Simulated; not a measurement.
# Relaxing random alloy of the polar orthorhombic (Pca2_1) HfO2 with Si on Hf sites line, x = 0.125 (96 atoms), part 2 of 2

How does random alloy of the polar orthorhombic (Pca2_1) HfO2 with Si on Hf sites line, x = 0.125 (96 atoms) relax, and what do bonds, charges and levels look like afterwards?

Kohn-Sham DFT, PBE, PAW (set soft_2), plane waves.

The cell: 28 Hf, 64 O and 4 Si. The host structure and its lattice constant were typed by rule, without a check against the phase diagram. The levels lack spin–orbit coupling.

So far. Step 3 (Cell and atoms relaxed): The relaxation changed the energy by -164 meV/atom, and atoms moved by 0.51 Å r.m.s., 1.1 Å at most.

## Step 5: Single point at the relaxed geometry

One more single point at the end of the walk gives the fuller output and checks the residual forces.

input.yaml

```yaml
crystal:
  lattice:
    - [10.60713, 0.0606, 0.17694]
    - [0.05807, 10.06018, 0.03005]
    - [0.17056, 0.03023, 10.16325]
  atoms:
    - { symbol: Hf, position: [0.00396, 0.13536, 0.12989] }
    - { symbol: Hf, position: [0.48964, 0.34975, 0.40274] }
    - { symbol: Hf, position: [0.26715, 0.39733, 0.15132] }
    - { symbol: Hf, position: [0.23843, 0.1204, 0.3809] }
    [... 86 atom lines left out ...]
    - { symbol: O, position: [0.89427, 0.00671, 0.54973] }
    - { symbol: O, position: [0.61224, 0.48019, 0.80014] }
    - { symbol: O, position: [0.83402, 0.75696, 0.51398] }
    - { symbol: O, position: [0.66303, 0.74218, 0.79376] }
    - { symbol: O, position: [0.58404, 0.75922, 0.55361] }
    - { symbol: O, position: [0.91107, 0.78254, 0.74693] }
kpoints:
  mp_grid: { grid: [2, 2, 2] }
hamiltonian:
  xc: pbe
scf:
  occupations: { method: fermi_dirac, width: 0.025 }
output:
  forces: true
  stress: true
  populations: true
  dos:
    method: { smearing: { sigma: 0.08 } }
    de: 0.05
    projected: { site_lists: { Hf: [Hf], O: [O], Si: [Si] } }
  eigenvalues: true
  write_density: true
  write_potential: true
  volumetric_format: npy
```

The run is started by

```bash
$ dft run input.yaml --threads 5 --pin off --max-ram 76800MiB --backend cuda --events-out ev --progress --plain --runs-dir out
```

It took 8.8 s on 1 × NVIDIA H100 80GB HBM3 with 5 threads of AMD EPYC 7R13 (Zen 3), shared host; peak memory 2.6 GiB.

That memory is the host's; the program planned up to 19.8 GiB on the GPU.

The run gave:

```
free energy                                      : -479216.7058 eV
free energy per atom                             : -4991.8407 eV/atom
SCF cycles                                       : 9
pressure                                         : 0.008015 GPa
r.m.s. force component                           : 0.00339 eV/Å
longest force                                    : 0.01638 eV/Å
Fermi energy                                     : 15.59 eV
gap (highest filled to lowest empty level) : 4.295 eV
spilling of the projection                       : 0.003092
```

Löwdin charges by element and coordination (they lack the spilled electrons, 0.036 e an atom on average):

```csv
element,coordination,atoms,mean charge (e),spread,least,most
Hf,all,28,1.46,0.0312,1.40,1.51
Hf,7,20,1.45,0.0279,1.40,1.50
Hf,8,8,1.48,0.0302,1.42,1.51
O,all,64,-0.685,0.0375,-0.767,-0.640
O,3,36,-0.684,0.044,-0.767,-0.640
O,4,28,-0.686,0.0269,-0.750,-0.657
Si,all,4,1.64,0.0029,1.63,1.64
```

Density of states as counts of states in windows of 1 eV (from the Fermi level), total and the larger projections:

```csv
from (eV),to (eV),total,O p,Hf d
-10,-9,0.8,0.5,0.1
-9,-8,7.2,4.6,0.5
-8,-7,23.1,16.1,4.0
-7,-6,66.0,47.5,13.7
-6,-5,74.1,57.6,12.0
-5,-4,68.9,57.5,7.9
-4,-3,86.3,76.4,6.7
-3,-2,57.6,53.9,2.3
-2,2,0.0,0.0,0.0
2,3,35.0,3.7,29.2
3,4,66.4,7.2,53.6
4,5,53.5,6.7,37.5
```

Between -26 and -10 eV lie 520 more states.

The stored curve holds about 904 of the 1128 electrons; the rest, give or take the few that broadening carries across the Fermi level, lie in deeper levels below its range.

The levels nearest the highest filled one (over half full), pooled over k-points and spins:

```csv
level less the highest filled one (eV),occupation
-0.0465,2
-0.0209,2
-0.0143,2
-0.0076,2
-0.0024,2
0,2
4.30,0
4.30,0
4.30,0
4.32,0
4.32,0
4.33,0
```

Valence density in the ac plane at fractional y = 0.120, with atoms of Hf and Si within 0.2 Å of it. It is the smooth field of the valence electrons, not physical close to the nuclei.

Values in e/Å³, 13 rows by 16 columns, each cell a mean:
```
 0  0  0  3  3  0  0  0  0  0  0  0  0  0  0  0
 0  0  1 15 20  2  0  0  0  0  0  0  0  0  0  0
 0  0  0  2  3  0  0  0  0  0  0  0  0  0  0  0
 4  1  0  0  0  0  0  1  1  0  0  0  0  0  0  1
18  3  0  0  0  0  1 16 11  1  0  0  0  0  0  6
 3  1  0  0  0  0  1  6  5  0  0  0  0  0  0  1
 0  0  0  1  1  0  0  0  0  0  0  4  6  1  0  0
 0  0  1 14 12  1  0  0  0  0  0 10 19  2  0  0
 0  0  1 10 10  1  0  0  0  0  0  1  2  0  0  0
 0  0  0  0  0  0  0  0  0  0  0  0  0  0  0  0
 9  1  0  0  0  0  1 10  7  0  0  0  0  0  0  5
17  2  0  0  0  0  1 14  9  1  0  0  0  0  0  9
 1  0  0  0  0  0  0  1  0  0  0  0  0  0  0  1
```
Columns run along a (10.6 Å), rows up along c (10.2 Å). Atoms in or near the plane, at fractional coordinates: Hf at (0.00, 0.13), Hf at (0.24, 0.38), Hf at (0.25, 0.88), Hf at (0.48, 0.14), Hf at (0.75, 0.43), Hf at (0.48, 0.63), Si at (0.74, 0.92).

Electrostatic potential energy in the ac plane at fractional y = 0.120, with atoms of Hf and Si within 0.2 Å of it. With pseudopotentials it is smooth inside the atoms' cores, unlike the true potential.

Ten even steps from '_' (-27 eV) to '@' (19 eV), each cell a mean:
```
@@@@@@@@%%##++++++##%%@@@@@@@@@@@@@@@@%%**::__..++%%@@@@@@@@
@@@@@@@@##==..____--##%%@@@@@@@@@@@@@@%%--______::##@@@@@@@@
@@@@@@@@##::__..____++%%@@@@@@@@@@@@@@%%==______--%%@@@@@@@@
@@@@@@@@##--______..**%%@@@@@@@@@@@@@@@@##++--==##%%@@@@@@@@
@@@@@@@@%%**--::::++##@@@@@@@@@@@@@@@@@@@@%%%%%%@@@@@@@@@@@@
####%%@@@@%%%%####%%%%@@@@%%%%%%@@@@@@@@@@@@@@@@@@@@@@@@%%##
::--**%%@@@@@@@@@@@@@@%%##**++++##%%@@@@@@@@@@@@@@@@@@%%**==
____::**%%@@@@@@@@@@@@%%++..____--**%%@@@@@@@@@@@@@@%%##--__
____..++%%@@@@@@@@@@@@##--__..__..++%%@@@@@@@@@@@@@@%%##--__
__..--##%%@@@@@@@@@@@@##==______..**%%@@@@@@@@@@@@@@@@%%++::
++++##%%@@@@@@@@@@@@@@%%##==::--++##@@@@@@%%%%%%%%@@@@@@%%**
%%%%@@@@@@%%%%%%%%@@@@@@%%%%####%%%%@@@@##++====**%%@@@@@@%%
@@@@@@@@%%**====++##%%@@@@@@@@@@@@@@@@%%++..____::**%%@@@@@@
@@@@@@%%##--______==##@@@@@@@@@@@@@@@@##--__....__==##@@@@@@
@@@@@@%%**..__..__..**%%@@@@@@@@@@@@@@%%++..____..++%%@@@@@@
@@@@@@%%##::______::##@@@@@@@@@@@@@@@@@@##++----++##@@@@@@@@
@@@@@@@@%%**--::--**%%@@@@@@@@@@@@@@@@@@@@%%%%%%%%@@@@@@@@@@
%%%%@@@@@@%%%%##%%%%@@@@%%%%%%%%%%@@@@@@@@@@@@@@@@@@@@@@@@%%
==++##%%@@@@@@@@@@@@@@%%##==--==**%%@@@@@@@@@@@@@@@@@@%%**++
__..==##@@@@@@@@@@@@@@##==______::**%%@@@@@@@@@@@@@@%%**--__
..__::**%%@@@@@@@@@@@@##--__..__..++%%@@@@@@@@@@@@@@%%**..__
____--##%%@@@@@@@@@@@@##==..____::**%%@@@@@@@@@@@@@@%%**::__
::--**%%@@@@@@@@@@@@@@%%##++====**%%@@@@@@@@@@@@@@@@@@%%**--
####%%@@@@@@%%%%%%@@@@@@@@%%%%%%%%@@@@@@%%######%%@@@@@@%%##
```
Columns run along a (10.6 Å; values clipped at the 3rd and 97th percentile), rows up along c (10.2 Å). Atoms in or near the plane, at fractional coordinates: Hf at (0.00, 0.13), Hf at (0.24, 0.38), Hf at (0.25, 0.88), Hf at (0.48, 0.14), Hf at (0.75, 0.43), Hf at (0.48, 0.63), Si at (0.74, 0.92).

Mean Löwdin charges: Hf +1.46, O -0.68, Si +1.64 e (they miss 0.31 % of the electrons, so they add up to more than the cell's charge). The largest share in the top eV of filled states is O p (94 % of the projected weight), and in the lowest eV of empty states Hf d (85 % of the projected weight).

Local excerpt of 13 atoms (numbers count through the whole input) about Si64, one of the 4 Si atoms; x, y, z are measured from there.

```csv
atom,x,y,z,distance (Å),bonds,Löwdin charge (e)
Si64,0.00,0.00,0.00,0.00,4,1.63
O70,-0.77,1.13,-0.96,1.67,3,-0.75
O90,0.83,-1.01,-1.04,1.67,3,-0.77
O53,-0.91,-1.07,0.92,1.68,4,-0.75
O57,0.87,0.90,1.13,1.69,3,-0.73
O59,-1.77,1.48,1.48,2.74,3,-0.66
O79,1.78,-1.48,1.56,2.79,3,-0.65
O68,-1.79,-1.48,-1.73,2.90,3,-0.65
O72,1.96,1.74,-1.42,2.98,3,-0.72
Hf51,-0.02,2.27,2.50,3.37,7,1.45
Hf86,2.47,-2.32,-0.17,3.40,7,1.41
Hf63,0.08,2.47,-2.43,3.47,7,1.46
Hf75,0.03,-2.51,2.42,3.48,8,1.48
```

The column of bonds counts only the pairs O-Hf within 2.82 Å, O-Si within 2.08 Å; other neighbours, such as metal atoms beside each other in a compound, aren't counted, and periodic images can show an atom twice.

## Step 6: K-mesh 2×3×3

Large cells are often run on few k-points; this run checks whether the reference had enough.

input.yaml: that of step 5 with these lines changed.

```diff
@@ -8,3 +8,3 @@
 kpoints:
-  mp_grid: { grid: [2, 2, 2] }
+  mp_grid: { grid: [2, 3, 3] }
 hamiltonian:
@@ -22,4 +22 @@
   eigenvalues: true
-  write_density: true
-  write_potential: true
-  volumetric_format: npy
```

Run time: 11 s. Hardware: 1 × NVIDIA H100 80GB HBM3 with 5 threads; peak memory 2.6 GiB; 30 s of CPU time.

That memory is the host's; the program planned up to 30.4 GiB on the GPU.

Geometry and reference: those of the single point at the relaxed geometry.

Forces differ from those of the single point at the relaxed geometry by 0.067 meV/Å r.m.s.

## Step 7: Coarser k-mesh (Γ alone)

 Besides, the k-mesh goes from 2×2×2 to 1×1×1.

input.yaml: that of step 6 with these lines changed.

```diff
@@ -8,3 +8,3 @@
 kpoints:
-  mp_grid: { grid: [2, 3, 3] }
+  mp_grid: { grid: [1, 1, 1] }
 hamiltonian:
```

Run time: 3.9 s. Hardware: 1 × NVIDIA H100 80GB HBM3 with 5 threads; peak memory 1.2 GiB.

That memory is the host's; the program planned up to 4.5 GiB on the GPU.

Geometry and reference: those of the single point at the relaxed geometry.

Forces differ from those of the single point at the relaxed geometry by 11 meV/Å r.m.s.; the energy by +3.4 meV/atom, the pressure by +0.042 GPa and the gap by +0.043 eV.

## Step 8: Functional HSE06

HSE06 mixes in a quarter of exact exchange at short range, which counters self-interaction, at a higher cost.

This step: Kohn-Sham DFT, HSE06, PAW (set soft_2), plane waves.

input.yaml: that of step 7 with these lines changed.

```diff
@@ -10,3 +10,3 @@
 hamiltonian:
-  xc: pbe
+  xc: hse06
 scf:
```

Elapsed: 58 s, on 1 × NVIDIA H100 80GB HBM3 with 5 threads; peak memory 5 GiB.

That memory is the host's; the program planned up to 5.5 GiB on the GPU.

The program notes that the exchange threshold is loose for the stress and the SCF threshold is loose for the stress.

Geometry and reference: those of the coarser k-mesh.

Forces differ from the reference by 95 meV/Å r.m.s.; the pressure by -6.0 GPa and the gap by +1.7 eV.

Read from the output:

```yaml
free_energy: -479222.1442 eV
free_energy_per_atom: -4991.8973 eV/atom
scf_cycles: 21
pressure: -5.925 GPa
r_m_s_force_component: 0.09888 eV/Å
longest_force: 0.3956 eV/Å
fermi_energy: 15.32 eV
spacing_of_highest_filled_and_lowest_empty_level: 5.997 eV
spilling_of_the_projection: 0.003427
```

Length of the force by element and coordination:

```csv
element,coordination,atoms,mean length of the force (eV/Å),spread,least,most
Hf,all,28,0.115,0.0468,0.0462,0.197
Hf,7,20,0.120,0.0467,0.0542,0.197
Hf,8,8,0.102,0.0444,0.0462,0.169
O,all,64,0.156,0.114,0.0136,0.396
O,3,36,0.180,0.122,0.037,0.396
O,4,28,0.124,0.0927,0.0136,0.350
Si,all,4,0.0484,0.0073,0.0408,0.0562
```

Löwdin charges by element and coordination (they lack the spilled electrons, 0.040 e an atom on average):

```csv
element,coordination,atoms,mean charge (e),spread,least,most
Hf,all,28,1.60,0.0341,1.55,1.66
Hf,7,20,1.60,0.0309,1.55,1.66
Hf,8,8,1.63,0.0322,1.56,1.66
O,all,64,-0.748,0.0313,-0.817,-0.706
O,3,36,-0.745,0.0366,-0.817,-0.706
O,4,28,-0.750,0.0223,-0.800,-0.723
Si,all,4,1.70,0.0033,1.69,1.70
```

Density of states as counts of states in windows of 1 eV (from the Fermi level), total and the larger projections:

```csv
from (eV),to (eV),total,O p,Hf d
-14,-11,0.0,0.0,0.0
-11,-10,3.7,2.4,0.3
-10,-9,4.3,2.8,0.3
-9,-8,30.6,21.9,4.9
-8,-7,65.8,48.8,12.8
-7,-6,64.8,50.9,9.8
-6,-5,72.3,61.4,7.3
-5,-4,74.5,66.4,5.6
-4,-3,66.9,62.7,2.6
-3,-2,1.1,1.1,0.0
-2,2,0.0,0.0,0.0
2,3,1.4,0.1,1.2
3,4,39.5,3.4,32.9
4,5,63.3,6.2,51.7
```

Between -26 and -14 eV lie 520 more states.

The stored curve holds about 904 of the 1128 electrons; the rest, give or take the few that broadening carries across the Fermi level, lie in deeper levels below its range.

The levels nearest the highest filled one (over half full), pooled over k-points and spins:

```csv
level less the highest filled one (eV),occupation
-0.200,2
-0.172,2
-0.153,2
-0.120,2
-0.0825,2
0,2
6.00,0
6.06,0
6.15,0
6.24,0
6.28,0
6.33,0
```

## Step 9: Functional r2SCAN (500 eV)

The meta-GGA r2SCAN uses the kinetic energy density as well as the density and its gradient. Besides, the cutoff goes from 420 to 500 eV.

This step: Kohn-Sham DFT, r2SCAN, PAW (set soft_2), plane waves.

input.yaml: that of step 8 with these lines changed.

```diff
@@ -8,5 +8,5 @@
 kpoints:
-  mp_grid: { grid: [1, 1, 1] }
+  mp_grid: { grid: [2, 2, 2] }
 hamiltonian:
-  xc: hse06
+  xc: r2scan
 scf:
```

It took 12 s on 1 × NVIDIA H100 80GB HBM3 with 5 threads; peak memory 3 GiB; 28 s of CPU time.

That memory is the host's; the program planned up to 21.7 GiB on the GPU.

Geometry and reference: those of the single point at the relaxed geometry.

Forces differ from those of the single point at the relaxed geometry by 75 meV/Å r.m.s.; the pressure by -5.9 GPa and the gap by +0.48 eV.

## Step 10: Functional PBEsol

PBEsol restores the gradient expansion of exchange for slowly varying densities and usually gives shorter bonds in solids than PBE.

This step: Kohn-Sham DFT, PBEsol, PAW (set soft_2), plane waves.

input.yaml: that of step 9 with these lines changed.

```diff
@@ -10,3 +10,3 @@
 hamiltonian:
-  xc: r2scan
+  xc: pbesol
 scf:
```

The job ended after 12 s (1 × NVIDIA H100 80GB HBM3 with 5 threads; peak memory 2.6 GiB).

That memory is the host's; the program planned up to 19.8 GiB on the GPU.

Geometry and reference: those of the single point at the relaxed geometry.

Forces differ from those of the single point at the relaxed geometry by 40 meV/Å r.m.s.; the pressure by -7.1 GPa and the gap by -0.092 eV.

## Step 11: What each setting buys

Differences are against the single point at the relaxed geometry (Kohn-Sham DFT, PBE, PAW (set soft_2), plane waves), whose r.m.s. force component is 0.00339 eV/Å. Energies are set beside the reference only for runs with its functional, potentials and electron count. Times are for 1 × NVIDIA H100 80GB HBM3 with 5 threads of AMD EPYC 7R13 (Zen 3), shared host. The reference's time includes grids, which some other runs skip.

```csv
run,"Δ force, r.m.s. (meV/Å)",Δ energy (meV/atom),Δ pressure (GPa),Δ gap (eV),cycles,time,host memory (GiB),planned on the GPU (GiB)
reference,-,-,-,-,9,8.8 s,2.6,20
k-mesh 2×3×3,0.067,-0.0199,-4.0e-4,0.0029,9,11 s,2.6,30
coarser k-mesh (Γ alone),10.9,3.35,0.0416,0.0435,9,3.9 s,1.2,4.5
functional r2SCAN (500 eV),75.1,-,-5.89,0.479,10,12 s,3.0,22
functional PBEsol,39.8,-,-7.11,-0.0921,10,12 s,2.6,20
```

## Step 12: Outcome

```yaml
energy_change_in_the_relaxation: -163.7 meV/atom
r_m_s_displacement: 0.508 Å
largest_displacement: 1.1 Å
free_energy_per_atom: -4991.8407 eV/atom
density: 9.395 g/cm³
pressure: 0.008015 GPa
r_m_s_force_component: 0.00339 eV/Å
spacing_of_highest_filled_and_lowest_empty_level: 4.295 eV
wall_time_of_the_8_dft_runs: 3.4 min
```

In words: Relaxation lowers the energy by 164 meV/atom and moves atoms by 0.51 Å r.m.s.; the r.m.s. force component goes from 0.84 to 0.0034 eV/Å. Displacements are taken in the final cell, so they leave out its strain. By the final cutoffs 13 of 204 bonded pairs parted and 29 joined. The cell grew by 2.9 % in volume. From the first step to the last the energy fell by 15.716 eV, across changes of basis, and the largest move was 1.10 Å (O43). The O-Si bonds change most in mean length: from 2.050 Å (spread 0.028) to 1.681 Å (spread 0.012), and their number from 8 to 16. With the cutoffs above, 71 % of Hf atoms have 7, 56 % of O atoms have 3 and all Si atoms have 4 bonded neighbours. The highest filled and lowest empty levels differ by 4.30 eV (on the run's k-points); a semilocal functional tends to put such gaps too low.

Among the changes of functional, dispersion, potentials or spin set against this reference, functional r2SCAN (500 eV) moves the forces most, by 75 meV/Å r.m.s.

[Logs are printed without paths, hosts, clocks, repeated set-up lines and the standing remarks that a program may print on its own settings, such as how far it seeks lower states.]

[Hosts, paths, dates, database ids (printed as entryN), source tags and the programs' standing remarks are cut or masked in the printed files.]
